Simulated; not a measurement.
**Ga2S3 (alpha (ferroelectric) quintuple layer): the gap up the ladder of methods**

Aim: the gap of Ga2S3 (alpha (ferroelectric) quintuple layer) at several levels of theory on one structure, with the time that each takes.

Method: density functionals, hybrids and G0W0, plane waves, PAW.

Report form: the programs' logs are mostly left out.

In doubt: masses and optical values from hybrid runs of this build are listed as unsure (step 8), which bears on the screening that GW takes from such a start.

**1. The structure**

The cell holds 5 atoms: 3 S and 2 Ga. Its edges and angles: a = 3.646 Å, b = 3.646 Å, c = 35.100 Å, α = 90.0°, β = 90.0°, γ = 120.0°. Vacuum lies along c.

As a file:

```cif
data_structure
_symmetry_space_group_name_H-M 'P 1'
_symmetry_Int_Tables_number 1
_cell_length_a 3.6458
_cell_length_b 3.6458
_cell_length_c 35.1000
_cell_angle_alpha 90.000
_cell_angle_beta 90.000
_cell_angle_gamma 120.000
_cell_volume 404.04
loop_
_atom_site_label
_atom_site_type_symbol
_atom_site_fract_x
_atom_site_fract_y
_atom_site_fract_z
_atom_site_occupancy
S1 S 0.00000 0.00000 0.58478 1
Ga2 Ga 0.33333 0.66667 0.55482 1
S3 S 0.33333 0.66667 0.49167 1
Ga4 Ga 0.66667 0.33333 0.44761 1
S5 S 0.00000 0.00000 0.41522 1
```

The structure was relaxed with PBE. The runs that relaxed it are not among those shown. The Coulomb interaction is cut off across the vacuum.

**2. PBE on the 6×6×1 mesh**

The cheap functional maps the bands first; the places of the edges decide which points the dearer methods must see.

This step: DFT, PBE, plane waves, PAW; PAW set soft_1.

input.yaml

```yaml
crystal:
  lattice:
    - [3.6458057, 0.0, 0.0]
    - [-1.82290285, 3.1573603534, 0.0]
    - [0.0, 0.0, 35.1]
  atoms:
    - { symbol: S, position: [0.0, 0.0, 0.5847783428] }
    - { symbol: Ga, position: [0.3333333333, 0.6666666667, 0.5548184617] }
    - { symbol: S, position: [0.3333333333, 0.6666666667, 0.4916661319] }
    - { symbol: Ga, position: [0.6666666667, 0.3333333333, 0.4476090537] }
    - { symbol: S, position: [0.0, 0.0, 0.4152216572] }
  periodic: [true, true, false]
kpoints:
  mp_grid: { grid: [6, 6, 1] }
  band_path:
    path:
      - [0, 0, 0]
      - [0.5, 0, 0]
      - [0.3333333333333, 0.3333333333333, 0]
      - [0, 0, 0]
    npoints: 10
hamiltonian:
  xc: pbe
  pseudopotentials: { kind: paw, paw: { folder: soft_1 } }
scf:
  occupations: { method: fermi_dirac, width: 0.02 }
  n_extra_bands: 5
output:
  eigenvalues: true
  write_density: true
  write_potential: true
  elf: true
  volumetric_format: npy
```

Run with:

```bash
> dft run input.yaml --threads 4 --pin off --max-ram 17510MiB --backend cpu --events-out ev --progress --plain --runs-dir out
```

Elapsed: 7 s, on 4 threads of Arm Neoverse V2, shared host; peak memory 0.63 GiB.

This step gave:

* filled bands: 22
* gap: 1.646 eV
* valence top at: k = (0.150, 0.000, 0.000)
* conduction bottom at: Γ
* least direct gap: 1.843 eV
* cell height: 35.1 Å
* thickness between outer atoms: 5.951 Å
* ionisation potential (top face): 5.426 eV
* electron affinity (top face): 3.780 eV

The gap is indirect, with the least direct gap 0.20 eV higher.

**3. PBE+SOC on the 9×9×1 mesh**

Spin-orbit coupling can split or shift the edges; a non-collinear run measures by how much.

This step: DFT, PBE with spin-orbit coupling, plane waves, PAW; PAW set soft_1.

input.yaml: that of step 2 with these lines changed.

```diff
@@ -13,3 +13,3 @@
 kpoints:
-  mp_grid: { grid: [6, 6, 1] }
+  mp_grid: { grid: [9, 9, 1] }
   band_path:
@@ -23,11 +23,10 @@
   xc: pbe
-  pseudopotentials: { kind: paw, paw: { folder: soft_1 } }
+  pseudopotentials: { kind: paw_fr, paw: { folder: soft_1 } }
 scf:
-  occupations: { method: fermi_dirac, width: 0.02 }
-  n_extra_bands: 5
+  occupations: { method: fixed }
+  n_extra_bands: 10
+magnetization:
+  noncollinear: true
+  spin_orbit: true
 output:
   eigenvalues: true
-  write_density: true
-  write_potential: true
-  elf: true
-  volumetric_format: npy
```

The job ended after 62 s (4 threads; peak memory 1.9 GiB; 4 min of CPU time).

This step gave:

```
filled bands                    : 44
gap                             : 1.646 eV
valence top at                  : k = (0.150, 0.000, 0.000)
conduction bottom at            : Γ
least direct gap                : 1.815 eV
cell height                     : 35.1 Å
thickness between outer atoms   : 5.951 Å
ionisation potential (top face) : 5.428 eV
electron affinity (top face)    : 3.782 eV
```

The gap is that of PBE.

**4. r2SCAN on the 9×9×1 mesh**

r2SCAN sits between gradient functionals and hybrids in what it does to gaps, at little more than semilocal cost.

This step: DFT, r2SCAN, plane waves, PAW; PAW set soft_1.

input.yaml, the sections that differ from step 3:

```yaml
kpoints:
  mp_grid: { grid: [9, 9, 1] }
  band_path:
    path:
      - [0.0, 0.0, 0.0]
      - [0.5, 0.0, 0.0]
      - [0.3333333333, 0.3333333333, 0.0]
      - [0.15, 0.0, 0.0]
    npoints: 1
hamiltonian:
  xc: r2scan
  pseudopotentials: { kind: paw, paw: { folder: soft_1 } }
scf:
  occupations: { method: fixed }
  n_extra_bands: 5
# crystal, output: as in step 3
# magnetization: removed
```

Run time: 12 s. Hardware: 4 threads; peak memory 1.2 GiB; 43 s of CPU time.

This step gave:

```
gap                             : 2.108 eV
valence top at                  : k = (0.150, 0.000, 0.000)
conduction bottom at            : Γ
least direct gap                : 2.323 eV
ionisation potential (top face) : 5.652 eV
electron affinity (top face)    : 3.545 eV
```

The gap stands +0.46 eV against PBE.

**5. HSE06 on the 6×6×1 mesh**

The screened hybrid is the usual rung above semilocal functionals: a quarter of exact exchange, cut off beyond a few ångström.

This step: DFT, HSE06, plane waves, PAW; PAW set soft_1.

input.yaml: that of step 4 with these lines changed.

```diff
@@ -13,3 +13,3 @@
 kpoints:
-  mp_grid: { grid: [9, 9, 1] }
+  mp_grid: { grid: [6, 6, 1] }
   band_path:
@@ -22,3 +22,3 @@
 hamiltonian:
-  xc: r2scan
+  xc: hse06
   pseudopotentials: { kind: paw, paw: { folder: soft_1 } }
@@ -27,2 +27,3 @@
   n_extra_bands: 5
+  convergence: { dr2_threshold: 1.0e-10 }
 output:
```

It took 1.8 min on 4 threads; peak memory 5.6 GiB; 6.7 min of CPU time.

Numbers from this step:

```
gap                             : 2.599 eV
valence top at                  : k = (0.150, 0.000, 0.000)
conduction bottom at            : Γ
least direct gap                : 2.823 eV
ionisation potential (top face) : 5.957 eV
electron affinity (top face)    : 3.358 eV
```

The gap stands +0.95 eV against PBE.

**6. PBE0 on the 6×6×1 mesh**

PBE0 keeps its quarter of exact exchange at all distances, which suits crystals with ε∞ near 4 best.

This step: DFT, PBE0, plane waves, PAW; PAW set soft_1.

input.yaml: that of step 5 with these lines changed.

```diff
@@ -22,3 +22,3 @@
 hamiltonian:
-  xc: hse06
+  xc: pbe0
   pseudopotentials: { kind: paw, paw: { folder: soft_1 } }
@@ -27,4 +27,7 @@
   n_extra_bands: 5
-  convergence: { dr2_threshold: 1.0e-10 }
 output:
   eigenvalues: true
+  write_density: true
+  write_potential: true
+  elf: true
+  volumetric_format: npy
```

Elapsed: 1.7 min, on 4 threads; peak memory 5.6 GiB.

This step gave:

* gap: 3.278 eV
* valence top at: k = (0.150, 0.000, 0.000)
* conduction bottom at: Γ
* least direct gap: 3.500 eV
* ionisation potential (top face): 6.311 eV
* electron affinity (top face): 3.033 eV

The gap stands +1.63 eV against PBE.

**7. G0W0@PBE, 6×6×1 mesh, 480 empty bands, screening to 65 eV, PAW set soft_1 files**

Now the one-shot GW correction: screening in the RPA, then the self-energy of the levels asked for. This step takes PAW set soft_1 files.

This step: G0W0 on PBE, plane waves, PAW; PAW set soft_1.

input.yaml

```yaml
crystal:
  lattice:
    - [3.6458057, 0.0, 0.0]
    - [-1.82290285, 3.1573603534, 0.0]
    - [0.0, 0.0, 35.1]
  atoms:
    - { symbol: S, position: [0.0, 0.0, 0.5847783428] }
    - { symbol: Ga, position: [0.3333333333, 0.6666666667, 0.5548184617] }
    - { symbol: S, position: [0.3333333333, 0.6666666667, 0.4916661319] }
    - { symbol: Ga, position: [0.6666666667, 0.3333333333, 0.4476090537] }
    - { symbol: S, position: [0.0, 0.0, 0.4152216572] }
  periodic: [true, true, false]
kpoints:
  mp_grid: { grid: [6, 6, 1] }
hamiltonian:
  xc: pbe
  pseudopotentials: { kind: paw, paw: { folder: soft_1 } }
scf:
  occupations: { method: fixed }
  convergence: { dr2_threshold: 1.0e-10 }
gw:
  n_empty_bands: 480
  ecut_chi: 65.0
  qp_bands: [v2, c2]
  qp_kpoints: band_edges
  screening: { model: contour_deformation }
```

Run time: 5.7 min. Hardware: 4 threads; peak memory 5.1 GiB.

Numbers from this step:

| Quantity | Value |
| --- | --- |
| bands summed | 502 |
| plane waves in the screening matrix | 521 |
| G0W0 gap on the mesh | 3.015 eV |
| k of the valence top | 0, 0.1667, 0 |
| k of the conduction bottom | 0, 0, 0 |
| starting gap on the mesh | 1.646 eV |
| least direct G0W0 gap on the computed points | 3.237 eV |

The gap on the mesh goes from 1.65 eV to 3.02 eV, a correction of +1.37 eV. Between the two edge states, bare exchange in place of the xc potential would open the gap by 6.71 eV, and correlation takes back 5.34 eV.

**8. G0W0@HSE06, 6×6×1 mesh, 223 empty bands, screening to 39 eV, PAW set soft_1 files**

The same correction from a different start measures what one shot leaves open. Bands and cutoff are not those of the step before, so part of the change comes from them.

This step: G0W0 on HSE06, plane waves, PAW; PAW set soft_1.

input.yaml: that of step 7 with these lines changed.

```diff
@@ -15,3 +15,3 @@
 hamiltonian:
-  xc: pbe
+  xc: hse06
   pseudopotentials: { kind: paw, paw: { folder: soft_1 } }
@@ -19,6 +19,5 @@
   occupations: { method: fixed }
-  convergence: { dr2_threshold: 1.0e-10 }
 gw:
-  n_empty_bands: 480
-  ecut_chi: 65.0
+  n_empty_bands: 223
+  ecut_chi: 39.0
   qp_bands: [v2, c2]
```

Wall time 5.5 min (4 threads); peak memory 5.6 GiB.

Numbers from this step:

```yaml
bands_summed: 245
plane_waves_in_the_screening_matrix: 197
g0w0_gap_on_the_mesh: 3.468 eV
k_of_the_valence_top: 0, 0.1667, 0
k_of_the_conduction_bottom: 0, 0, 0
starting_gap_on_the_mesh: 2.600 eV
least_direct_g0w0_gap_on_the_computed_points: 3.715 eV
```

Against the run with 6×6×1 mesh, 480 empty bands, screening to 65 eV, PAW set soft_1 files on PBE, the gap moves by +0.45 eV, while the start moved by +0.95 eV.

**9. Gap and cost by level**

Times are wall times on 4 threads of Arm Neoverse V2, shared host, good to a factor of about two. G0W0 rows are gaps on the mesh, lowered by the amount that the mesh misses the start's edges, a rough step that assumes the same correction there, and left as they are where G0W0 moved an edge. Each GW time includes its own self-consistent start, and the row with a band path holds that path's cost.

```csv
level,mesh,"empty bands, cutoff",gap (eV),least direct gap (eV),time
PBE,6×6×1,-,1.65,1.84,7 s
PBE+SOC,9×9×1,-,1.65,1.81,62 s
r2SCAN,9×9×1,-,2.11,2.32,12 s
HSE06,6×6×1,-,2.60,2.82,1.8 min
PBE0,6×6×1,-,3.28,3.50,1.7 min
G0W0@PBE,6×6×1,"480, 65 eV",3.02,-,5.7 min
G0W0@HSE06,6×6×1,"223, 39 eV",3.47,-,5.5 min
```

**10. Summary of results**

| Property | Result |
| --- | --- |
| PBE | 1.65 eV |
| PBE+SOC | 1.65 eV |
| r2SCAN | 2.11 eV |
| HSE06 | 2.60 eV |
| PBE0 | 3.28 eV |
| G0W0@PBE | 3.02 eV (502 bands) |
| G0W0@HSE06 | 3.47 eV (245 bands) |
| how G0W0 is read | gap on the mesh, lowered by the amount that the mesh misses the start's edges, a rough step that assumes the same correction there |
| known limits | not at the basis limit; coarse mesh for a sheet; no spin-orbit coupling |

What this shows: No functional comes within 0.25 eV of G0W0@PBE. Of the functionals, PBE0 lies nearest G0W0@PBE (+0.26 eV), at 0.30 times its time. The G0W0 values span 0.45 eV over their starting points, which themselves span 0.95 eV; the highest and lowest are at different counts of bands, so the spread is not like for like. PBE0 lies 0.68 eV above HSE06, from the long-range exchange that HSE06 screens away. Spin-orbit coupling changes the gap by about a hundredth of an eV at most, on unlike meshes. The G0W0 rows differ in bands and cutoff, so their differences hold a basis part of either sign. Bands and cutoff are finite, so the gap is not at the basis limit. The miss can reach some tenths of an eV and take either sign; the mesh is an error of its own. Mesh or cutoff lie under what a gap needs, so these runs test behaviour and cost; their gaps are not to be quoted. The mesh in the plane is coarse for a sheet; gap and any exciton binding can still move on denser ones.

[Paths, hosts, dates, memory and timing lines, banners, echoed tables and standing remarks are left out of the program output.]

[Logs are printed without paths, hosts, clocks, repeated set-up lines and the standing remarks that a program may print on its own settings, such as how far it seeks lower states.]

[Runs of the session that timed out or met a known fault of the program may be left out.]

[Cells called generated may have been cut or substituted from an entry of the Crystallography Open Database or the Materials Project.]

[Hosts, paths, dates, database ids (printed as entryN), source tags and the programs' standing remarks are cut or masked in the printed files.]
